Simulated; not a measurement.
# The 2H-WSeTe bilayer (2H stacking) under a gate, part 2 of 3

How does the 2H-WSeTe bilayer (2H stacking) take up charge from its gate?

Plane-wave DFT, PBE-D3(BJ), built-in PAW.

So far. Step 2 (Relaxation): The lattice constant a goes from 3.435 to 3.392 Å.

### 3. Gated layer, added electrons 0, start network

The slab is cut off from its images along the normal. A charged sheet stands for each gate, the layer takes the opposite charge, and a barrier ahead of the sheet keeps electrons from leaking to it. The uncharged case sets the zero; a dense mesh is needed because few carriers fill a small part of the zone.

The cell differs from the one that the last finished run ended in (c 52.815 → 51.052 Å).

Contents of input.yaml:

```yaml
crystal:
  lattice:
    - [3.3915398109, 0.0, 0.0]
    - [-1.6957699055, 2.9371596342, 0.0]
    - [0.0, 0.0, 51.0517989722]
  atoms:
    - { symbol: Te, position: [0.3333333333, 0.6666666667, 0.4005735432] }
    - { symbol: W, position: [0.0, 0.0, 0.4374206341] }
    - { symbol: Se, position: [0.3333333333, 0.6666666667, 0.4693975058] }
    - { symbol: Te, position: [0.0, 0.0, 0.5305688059] }
    - { symbol: W, position: [0.3333333333, 0.6666666667, 0.5674488132] }
    - { symbol: Se, position: [0.0, 0.0, 0.5994264568] }
  periodic: [true, true, false]
  symmetry: { detect: true }
kpoints:
  mp_grid: { grid: [48, 48, 1] }
  band_path:
    path: [[0, 0, 0], [0.5, 0, 0], [0.33333333, 0.33333333, 0], [0, 0, 0]]
    npoints: 16
hamiltonian:
  xc: pbe
  dispersion: d3bj
scf:
  occupations: { method: fermi_dirac, width: 0.02585 }
  convergence: { dr2_threshold: 1.0e-10 }
output:
  forces: true
  eigenvalues: true
  dos: { projected: true, e_range: [-3, 3], de: 0.01 }
  write_potential: true
  write_density: true
  volumetric_format: npy
  elf: true
external_charges:
  - { charge: 0, barrier: 10, axis: 3, height: 34.102, sigma: 0.25 }
```

Launch:

```sh
dft run input.yaml --threads 4 --pin off --max-ram 16384MiB --backend cpu --events-out ev --progress --plain --runs-dir out
```

Numbers of over 12 decimals in the logs are rounded to 6 here.

The program printed:

```text
[...]
Crystal: 6 atoms, lattice volume = 508.552 Å³
Basis set: ecut = 420 eV, 9963 PW (Γ), exchange–correlation on 48×48×720 points (8 copies of the dense FFT grid, shifted against one another)
Bands: 56, of which v1, the nominal top of the filled ones, is band 46 counted from 1 (45 counted from 0)
Symmetry: 6 space group operations
[...]
k-points: 217 of 2304 (time reversal used)
[...]
SCF iter   1: F=—  HF=-45672.000982 eV  |F-HF|=—  |Δ(HF+E_count)|=         —  Δρ=2.89e-3  dr2=8.64e-1  ethr=1.77e-3  ⟨swp⟩=17.6  Hψ=82153  notcnv=0  defer=134
[...]
SCF iter  19: F=-45671.938764 eV  HF=-45671.938764 eV  |F-HF|=1.75e-10  |Δ(HF+E_count)|=  4.29e-10  Δρ=2.60e-8  dr2=4.04e-12  ethr=1.00e-12  ⟨swp⟩=10.1  Hψ=76404  notcnv=0
SCF 1 converged in 19 iterations: F = -45671.938764 eV  dr2 = 4.04e-12
[...]
NSCF: frozen V_eff on 49 k-points
[...]
SCF converged after 19 iterations
an eigenvalue changed by more than its tolerance at an iteration that met the thresholds in force, so the SCF went on 1 time: the last check found none over its tolerance
Free energy (F): -45671.938764 eV
[...]
Internal energy: -45671.938764 eV  (E = F + TS)
E sigma→0 (E₀):  -45671.938764 eV
Fermi energy:    -4.209867 eV
[...]
--- Forces (eV/Å), atoms and charges each counted from 1 ---
  atom   1  Te    -0.00000000     0.00000000     0.00002945
  atom   2  W      0.00000000    -0.00000000    -0.00007590
  atom   3  Se    -0.00000000    -0.00000000     0.00008186
  atom   4  Te     0.00000000    -0.00000000     0.00025267
  atom   5  W     -0.00000000    -0.00000000    -0.00228963
  atom   6  Se     0.00000000     0.00000000    -0.00504139
  external charge   1     0.00000000     0.00000000     0.00704351
  max |Σ_I F_I| component, the external charges' with the atoms': 5.60e-7 eV/Å
--- Band table (eV; the first three rows and the last of 217) ---
  k-point 0: bands = [... 42 lower, -5.3659, -5.3659, -5.1707, -4.6565, -2.2969, -2.2969, -1.6622, -1.6622, ... 6 higher]
  k-point 1: bands = [... 42 lower, -5.3910, -5.3747, -5.1533, -4.6625, -2.3124, -2.2927, -1.6845, -1.6573, ... 6 higher]
  k-point 2: bands = [... 42 lower, -5.4490, -5.4005, -5.1195, -4.6807, -2.3547, -2.2817, -1.7463, -1.6445, ... 6 higher]
  k-point 216: bands = [... 42 lower, -7.2285, -6.6713, -5.1950, -4.6194, -3.6776, -3.0950, -2.9493, -2.1158, ... 6 higher]
```

It took 7.4 min on 4 threads of Arm Neoverse V1, shared host; peak memory 3.8 GiB; 29 min of CPU time.

This step gave:

| Property | Result |
| --- | --- |
| gap along the path | 0.8381 eV |
| smallest direct gap along the path | 0.9418 eV |
| gap, the smaller of path and mesh | 0.8381 eV |
| potential beyond the upper barrier and gate, less the barrier, from the Fermi level | 4.827 eV |

Running mean over a fixed 2.7 Å (it still follows the layers) of the planar mean; beyond a gate it holds the 10 eV model barrier. Electron's electrostatic potential energy less the Fermi level against z:

```tsv
z (Å)	electron's electrostatic potential energy less the Fermi level (eV)
4	3.59
5	3.59
6	3.59
7	3.59
8	3.59
9	3.59
10	3.59
11	3.59
12	3.59
13	3.59
14	3.59
15	3.59
16	3.59
17	3.57
18	3.17
19	0.666
20	-2.10
21	-6.54
22	-9.46
23	-9.40
24	-4.44
25	-1.03
26	-0.229
27	-2.84
28	-7.32
29	-9.10
30	-7.75
31	-1.80
32	2.03
33	5.55
34	9.44
35	13.1
36	14.8
37	14.8
38	14.8
39	14.8
40	14.8
41	14.8
42	14.8
43	14.8
44	14.8
45	14.8
46	14.8
47	14.8
```

The density of states has structure finer than the step of the table below, so its rows give means over 0.2 eV, whole bins alone (the curve runs from -3 to 2.41 eV). Peaks (eV: height): -2.43: 16.4, -2.38: 10.8, -0.88: 9.79, 1.26: 9.71, 1.38: 10.6, 1.86: 11.4, 2.04: 13.7.

Table of density of states by energy, zero at the Fermi level of the run, which the smearing sets inside the gap; means over each step:

energy (eV), density of states (states/eV a cell) and a bar:
```
     -2.8        4.6 ################
     -2.6        4.4 ###############
     -2.4        8.2 ############################
     -2.2        4.4 ###############
     -2.0        5.6 ###################
     -1.8        4.0 ##############
     -1.6        4.3 ###############
     -1.4        6.7 #######################
     -1.2        2.7 #########
     -1.0        3.2 ###########
     -0.8        5.2 ##################
     -0.6        1.9 #######
     -0.4        0.4 #
     -0.2        0.0 
      0.0        0.0 
      0.2        0.0 
      0.4        0.5 ##
      0.6        2.1 #######
      0.8        3.3 ###########
      1.0        2.3 ########
      1.2        5.5 ###################
      1.4        8.7 ##############################
      1.6        4.2 ###############
      1.8        6.8 ########################
      2.0        8.0 ############################
      2.2        4.9 #################
```

Projected DOS per atom over height of the atomic layer and energy from the Fermi level. Layers: Te W Se Te W Se from below.

Ten even steps from '0' (0.00 states/eV) to '9' (3.93 states/eV), each cell a mean:
```
031152
020172
042171
151020
291140
030010
140000
130000
000000
000000
000000
000000
000030
000262
020010
262130
020120
130212
130211
221443
212111
423121
```
Columns: height of the atomic layer (Å) from 20.4 to 30.6 (not evenly spaced); rows upwards: energy from the Fermi level (eV) from -2.98 to 2.42.

Electronic bands along the path, in eV, zero at the Fermi level of the run, which the smearing sets inside the gap:

```tsv
point	band 43	band 44	band 45	band 46	band 47	band 48	band 49	band 50
Γ	-1.16	-1.16	-0.96	-0.45	1.91	1.91	2.55	2.55
halfway	-1.99	-1.68	-1.41	-1.19	0.78	1.38	1.44	2.02
M	-1.93	-1.50	-1.31	-0.88	1.26	1.33	1.84	2.00
halfway	-2.86	-2.38	-1.24	-0.64	1.00	1.54	1.68	1.91
K	-3.02	-2.46	-0.99	-0.41	0.53	1.11	1.26	2.09
halfway	-2.14	-1.68	-1.46	-0.87	0.49	1.07	1.31	1.73
Γ	-1.16	-1.16	-0.96	-0.45	1.91	1.91	2.55	2.55
```

Electrostatic potential energy in the ca plane at fractional y = 0.667, with atoms of Te and Se and W within 0.2 Å of it. With pseudopotentials it is smooth inside the atoms' cores, unlike the true potential.

Values in eV, 5 rows by 16 columns, each cell a mean:
```
 -1  -1  -1  -1  -1  -1  -3  -5 -12 -15  -4  -2  -2 -15 -11  -4
 -1  -1  -1  -1  -1  -1  -8 -13 -10 -11  -9  -4  -2 -10  -9 -12
 -1  -1  -1  -1  -1  -2 -14 -11 -10  -9 -21 -15  -2  -3 -10 -30
 -1  -1  -1  -1  -1  -3 -12  -6 -11 -10 -18 -16  -2  -2 -11 -30
 -1  -1  -1  -1  -1  -2 -13 -17  -9  -9 -16  -9  -2  -7  -8 -21
```
Columns run along c (16.0 Å, from fractional 0.26 to 0.58 of the cell; values clipped at the 3rd and 97th percentile), rows up along a (3.4 Å). Atoms in or near the plane, at fractional coordinates: Te at (0.40, 0.33), Se at (0.47, 0.33), W at (0.57, 0.33).

ELF in the ca plane at fractional y = 0.667, with atoms of Te and Se and W within 0.2 Å of it. It is the smooth field of the valence electrons, not physical close to the nuclei.

Values, 5 rows by 16 columns, each cell a mean:
```
0.00 0.00 0.00 0.03 0.17 0.34 0.25 0.25 0.25 0.18 0.19 0.60 0.50 0.40 0.43 0.68
0.00 0.00 0.01 0.17 0.49 0.49 0.40 0.23 0.51 0.51 0.18 0.53 0.53 0.32 0.34 0.62
0.00 0.00 0.07 0.56 0.70 0.22 0.43 0.31 0.61 0.73 0.35 0.18 0.34 0.50 0.48 0.29
0.00 0.00 0.09 0.63 0.67 0.10 0.37 0.31 0.52 0.66 0.41 0.11 0.27 0.49 0.49 0.23
0.00 0.00 0.03 0.33 0.66 0.46 0.47 0.26 0.64 0.70 0.23 0.41 0.49 0.35 0.35 0.51
```
Columns run along c (16.0 Å, from fractional 0.30 to 0.61 of the cell), rows up along a (3.4 Å). Atoms in or near the plane, at fractional coordinates: Te at (0.40, 0.33), Se at (0.47, 0.33), W at (0.57, 0.33).

Valence density in the ca plane at fractional y = 0.667, with atoms of Te and Se and W within 0.2 Å of it. It is the smooth field of the valence electrons, not physical close to the nuclei.

Ten steps, logarithmic in the rise over the least value, from '0' (0 e/Å³) to '9' (28 e/Å³), each cell a mean:
```
00000000000000111112221110000001222111111122
00000000000000011112221110000011222111111122
00000000000001111111211111000001121111111111
00000000000012332211112233210000111123432111
00000000000124665211112576310000011235653110
00000000000125886311113799521000001246664210
00000000000125776311113698421000011246664210
00000000000013453211112344210000111134542111
00000000000001222111111221100001111112221111
```
Columns run along c (16.0 Å, from fractional 0.30 to 0.61 of the cell), rows up along a (3.4 Å). Atoms in or near the plane, at fractional coordinates: Te at (0.40, 0.33), Se at (0.47, 0.33), W at (0.57, 0.33).

The gap, the smaller of path and mesh, is 0.838 eV.

### 4. Gated layer, added electrons 1×10¹³ per cm², start atoms

input.yaml, the sections that differ from step 3:

```yaml
total_charge: -0.009961
kpoints:
  mp_grid: { grid: [48, 48, 1] }
output:
  forces: true
  eigenvalues: true
  write_potential: true
  write_density: true
  volumetric_format: npy
external_charges:
  - { charge: 0, barrier: 10, axis: 3, height: 34.102, sigma: 0.25 }
  - { charge: 0.009961, axis: 3, height: 35.602, sigma: 0.5 }
# crystal, hamiltonian, scf: as in step 3
```

The program printed:

```text
[...]
Crystal: 6 atoms, lattice volume = 508.552 Å³
Basis set: ecut = 420 eV, 9963 PW (Γ), exchange–correlation on 48×48×720 points (8 copies of the dense FFT grid, shifted against one another)
Bands: 56, of which v1, the nominal top of the filled ones, is band 46 counted from 1 (45 counted from 0)
Symmetry: 6 space group operations
[...]
k-points: 217 of 2304 (time reversal used)
[...]
SCF iter   1: F=—  HF=-45672.670422 eV  |F-HF|=—  |Δ(HF+E_count)|=         —  Δρ=1.56e-2  dr2=4.36e0  ethr=3.10e-3  ⟨swp⟩=20.5  Hψ=85425  notcnv=0  defer=1
[...]
SCF iter  23: F=-45671.979417 eV  HF=-45671.979417 eV  |F-HF|=6.33e-10  |Δ(HF+E_count)|=  3.86e-10  Δρ=1.66e-8  dr2=1.51e-11  ethr=1.00e-12  ⟨swp⟩=11.9  Hψ=79371  notcnv=0
SCF 1 converged in 23 iterations: F = -45671.979417 eV  dr2 = 1.51e-11
[...]
SCF converged after 23 iterations
[...]
Free energy (F): -45671.979417 eV
[...]
Internal energy: -45671.978560 eV  (E = F + TS)
E sigma→0 (E₀):  -45671.978989 eV
Entropy (-TS):   -0.000857 eV (-0.143 meV/atom)
Fermi energy:    -3.423777 eV
[...]
--- Forces (eV/Å), atoms and charges each counted from 1 ---
  atom   1  Te    -0.00000000     0.00000000    -0.01270146
  atom   2  W      0.00000000     0.00000000     0.01708697
  atom   3  Se    -0.00000000    -0.00000000    -0.00389374
  atom   4  Te     0.00000000     0.00000000    -0.01135299
  atom   5  W     -0.00000000    -0.00000000     0.01600920
  atom   6  Se     0.00000000     0.00000000    -0.01211319
  external charge   1     0.00000000     0.00000000     0.00786529
  external charge   2     0.00000000     0.00000000    -0.00090078
  max |Σ_I F_I| component, the external charges' with the atoms': 6.91e-7 eV/Å
--- Band table (eV; the first three rows and the last of 217) ---
  k-point 0: bands = [... 42 lower, -5.0669, -5.0669, -4.8427, -4.3281, -1.9004, -1.9004, -1.3737, -1.3737, ... 6 higher]
  k-point 1: bands = [... 42 lower, -5.0886, -5.0758, -4.8279, -4.3342, -1.9161, -1.8962, -1.3964, -1.3689, ... 6 higher]
  k-point 2: bands = [... 42 lower, -5.1410, -5.1014, -4.7973, -4.3531, -1.9587, -1.8854, -1.4590, -1.3562, ... 6 higher]
  k-point 216: bands = [... 42 lower, -6.8424, -6.3703, -4.7944, -4.3161, -3.2751, -2.7966, -2.5710, -1.7992, ... 6 higher]
```

Elapsed: 9 min, on 4 threads; peak memory 3.8 GiB; 36 min of CPU time.

This step gave:

| Property | Result |
| --- | --- |
| energy at zero smearing | -45671.9790 eV |
| potential beyond the upper barrier and gate, less the barrier, from the Fermi level | 3.630 eV |

Against the uncharged case this takes +1.20 V.

### 5. Gated layer, added electrons 3×10¹³ per cm², start atoms

input.yaml, as its differences from that of step 4:

```diff
@@ -14,3 +14,3 @@
   symmetry: { detect: true }
-total_charge: -0.009961
+total_charge: -0.029884
 kpoints:
@@ -31,2 +31,2 @@
   - { charge: 0, barrier: 10, axis: 3, height: 34.102, sigma: 0.25 }
-  - { charge: 0.009961, axis: 3, height: 35.602, sigma: 0.5 }
+  - { charge: 0.029884, axis: 3, height: 35.602, sigma: 0.5 }
```

The program printed:

```text
[...]
Crystal: 6 atoms, lattice volume = 508.552 Å³
Basis set: ecut = 420 eV, 9963 PW (Γ), exchange–correlation on 48×48×720 points (8 copies of the dense FFT grid, shifted against one another)
Bands: 56, of which v1, the nominal top of the filled ones, is band 46 counted from 1 (45 counted from 0)
Symmetry: 6 space group operations
[...]
k-points: 217 of 2304 (time reversal used)
[...]
--- Band table (eV; the first three rows and the last of 217) ---
  k-point 0: bands = [... 42 lower, -4.4586, -4.4586, -4.2065, -3.6491, -1.1250, -1.1250, -0.7859, -0.7859, ... 6 higher]
  k-point 1: bands = [... 42 lower, -4.4761, -4.4673, -4.1950, -3.6550, -1.1408, -1.1209, -0.8096, -0.7811, ... 6 higher]
  k-point 2: bands = [... 42 lower, -4.5203, -4.4927, -4.1696, -3.6738, -1.1841, -1.1104, -0.8746, -0.7685, ... 6 higher]
  k-point 216: bands = [... 42 lower, -6.0791, -5.7581, -4.0151, -3.6978, -2.4896, -2.1893, -1.8376, -1.1525, ... 6 higher]
[key lines of the parts left out:]
SCF converged after 19 iterations
Free energy (F): -45672.037830 eV
Fermi energy:    -2.638461 eV
```

The job ended after 6.6 min (4 threads; peak memory 3.8 GiB).

Against the uncharged case this takes +2.78 V.

### 6. Gated layer, added electrons 6×10¹³ per cm², start atoms

input.yaml, as its differences from that of step 5:

```diff
@@ -14,3 +14,3 @@
   symmetry: { detect: true }
-total_charge: -0.029884
+total_charge: -0.059769
 kpoints:
@@ -31,2 +31,2 @@
   - { charge: 0, barrier: 10, axis: 3, height: 34.102, sigma: 0.25 }
-  - { charge: 0.029884, axis: 3, height: 35.602, sigma: 0.5 }
+  - { charge: 0.059769, axis: 3, height: 35.602, sigma: 0.5 }
```

The program printed:

```text
[...]
Crystal: 6 atoms, lattice volume = 508.552 Å³
Basis set: ecut = 420 eV, 9963 PW (Γ), exchange–correlation on 48×48×720 points (8 copies of the dense FFT grid, shifted against one another)
Bands: 56, of which v1, the nominal top of the filled ones, is band 46 counted from 1 (45 counted from 0)
Symmetry: 6 space group operations
[...]
k-points: 217 of 2304 (time reversal used)
[...]
--- Band table (eV; the first three rows and the last of 217) ---
  k-point 0: bands = [... 42 lower, -3.5153, -3.5153, -3.2731, -2.6129, -0.0154, -0.0154, 0.1280, 0.1280, ... 6 higher]
  k-point 1: bands = [... 42 lower, -3.5295, -3.5239, -3.2639, -2.6184, -0.0314, -0.0115, 0.1020, 0.1327, ... 6 higher]
  k-point 2: bands = [... 42 lower, -3.5661, -3.5490, -3.2432, -2.6358, -0.0755, -0.0015, 0.0317, 0.1454, ... 6 higher]
  k-point 216: bands = [... 42 lower, -4.9774, -4.8131, -2.9151, -2.7325, -1.3705, -1.2475, -0.7906, -0.1592, ... 6 higher]
[key lines of the parts left out:]
SCF converged after 16 iterations
Free energy (F): -45672.072272 eV
Fermi energy:    -1.546809 eV
```

Wall time 5.2 min (4 threads); peak memory 3.8 GiB.

Against the uncharged case this takes +5.00 V.

### 7. Gated layer, added electrons 10×10¹³ per cm², start atoms

input.yaml, as its differences from that of step 6:

```diff
@@ -14,3 +14,3 @@
   symmetry: { detect: true }
-total_charge: -0.059769
+total_charge: -0.099615
 kpoints:
@@ -31,2 +31,2 @@
   - { charge: 0, barrier: 10, axis: 3, height: 34.102, sigma: 0.25 }
-  - { charge: 0.059769, axis: 3, height: 35.602, sigma: 0.5 }
+  - { charge: 0.099615, axis: 3, height: 35.602, sigma: 0.5 }
```

The program printed:

```text
[...]
Crystal: 6 atoms, lattice volume = 508.552 Å³
Basis set: ecut = 420 eV, 9963 PW (Γ), exchange–correlation on 48×48×720 points (8 copies of the dense FFT grid, shifted against one another)
Bands: 56, of which v1, the nominal top of the filled ones, is band 46 counted from 1 (45 counted from 0)
Symmetry: 6 space group operations
[...]
k-points: 217 of 2304 (time reversal used)
[...]
--- Band table (eV; the first three rows and the last of 217) ---
  k-point 0: bands = [... 42 lower, -2.2331, -2.2331, -2.0522, -1.2633, 1.3609, 1.3609, 1.3784, 1.3784, ... 6 higher]
  k-point 1: bands = [... 42 lower, -2.2423, -2.2416, -2.0442, -1.2684, 1.3303, 1.3604, 1.3644, 1.3833, ... 6 higher]
  k-point 2: bands = [... 42 lower, -2.2687, -2.2663, -2.0262, -1.2846, 1.2448, 1.3165, 1.3733, 1.3967, ... 6 higher]
  k-point 216: bands = [... 42 lower, -3.5902, -3.5456, -1.5627, -1.4151, 0.0217, 0.0270, 0.5338, 1.1542, ... 6 higher]
[key lines of the parts left out:]
SCF converged after 15 iterations
Free energy (F): -45672.025829 eV
Fermi energy:    -0.184149 eV
```

Wall time 4.9 min (4 threads); peak memory 3.8 GiB.

Against the uncharged case this takes +7.77 V.

### 8. Gated layer, added electrons -1×10¹³ per cm², start atoms

input.yaml, as its differences from that of step 7:

```diff
@@ -14,3 +14,3 @@
   symmetry: { detect: true }
-total_charge: -0.099615
+total_charge: 0.009961
 kpoints:
@@ -31,2 +31,2 @@
   - { charge: 0, barrier: 10, axis: 3, height: 34.102, sigma: 0.25 }
-  - { charge: 0.099615, axis: 3, height: 35.602, sigma: 0.5 }
+  - { charge: -0.009961, axis: 3, height: 35.602, sigma: 0.5 }
```

The program printed:

```text
[...]
Crystal: 6 atoms, lattice volume = 508.552 Å³
Basis set: ecut = 420 eV, 9963 PW (Γ), exchange–correlation on 48×48×720 points (8 copies of the dense FFT grid, shifted against one another)
Bands: 56, of which v1, the nominal top of the filled ones, is band 46 counted from 1 (45 counted from 0)
Symmetry: 6 space group operations
[...]
k-points: 217 of 2304 (time reversal used)
[...]
--- Band table (eV; the first three rows and the last of 217) ---
  k-point 0: bands = [... 42 lower, -5.7161, -5.7161, -5.5123, -5.0036, -2.6581, -2.6581, -2.0033, -2.0033, ... 6 higher]
  k-point 1: bands = [... 42 lower, -5.7410, -5.7249, -5.4952, -5.0095, -2.6737, -2.6539, -2.0253, -1.9985, ... 6 higher]
  k-point 2: bands = [... 42 lower, -5.7993, -5.7508, -5.4619, -5.0274, -2.7159, -2.6429, -2.0862, -1.9856, ... 6 higher]
  k-point 216: bands = [... 42 lower, -7.5874, -7.0142, -5.5563, -4.9712, -4.0392, -3.4460, -3.3077, -2.4621, ... 6 higher]
[key lines of the parts left out:]
SCF converged after 25 iterations
Free energy (F): -45671.883685 eV
Fermi energy:    -4.961266 eV
```

Elapsed: 9.3 min, on 4 threads; peak memory 3.8 GiB.

Against the uncharged case this takes -1.11 V.

(Part 2 of 3 ends here.)

[Logs are printed without paths, hosts, clocks, repeated set-up lines and the standing remarks that a program may print on its own settings, such as how far it seeks lower states.]

[Hosts, paths, dates, database ids (printed as entryN), source tags and the programs' standing remarks are cut or masked in the printed files.]

[Maps of the electrostatic potential energy from the program leave out the sawtooth potential of an applied field or a dipole correction, so their vacuum need not be flat; planar profiles and work functions include it.]

[The density of states shown here was stored with 400 of the rows of the run's finer table, so its peaks can read low, often by over a quarter, or be missed, and its means over a window can be off by a tenth or more.]
